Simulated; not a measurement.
Records of electronic-structure calculations.

```json
{"subject": "MgH2 (model cell, started as CdI2 type): relaxing the cell for a phonon run", "lattice_ang": [[3.0023, -0.0, 0.0], [-1.5011, 2.6001, -0.0], [0.0, -0.0, 4.3922]], "atoms": [["Mg", 1.0, 0.0, 0.0], ["H", 0.3333, 0.6667, 0.2136], ["H", 0.6667, 0.3333, 0.7864]], "method": "DFT PBEsol, scalar-relativistic, plane waves, PAW", "program": "unnamed code", "settings_of_one_run": "cutoff 420 eV, 9×9×4 k-mesh, fixed occupations", "cost": "4 runs, 5.5 s in all on 4 threads of Arm Neoverse V2, shared host (the runs of this entry)", "notes": "The structure was built from a prototype and need not be the compound’s stable phase. The starting cell was built on a prototype and not taken from a measurement, so the phase need not exist.", "results": {"space_group_after_relaxation_within_0p01_a": "P-3m1", "lattice_constant_a": "3.002 Å", "lattice_constant_b": "3.002 Å", "lattice_constant_c": "4.392 Å", "volume_per_atom": "11.4 Å³", "gap_on_the_k_mesh": "3.91 eV"}}
```

[Logs are printed without paths, hosts, clocks, repeated set-up lines and the standing remarks that a program may print on its own settings, such as how far it seeks lower states.]

[Hosts, paths, dates, database ids (printed as entryN), source tags and the programs' standing remarks are cut or masked in the printed files.]
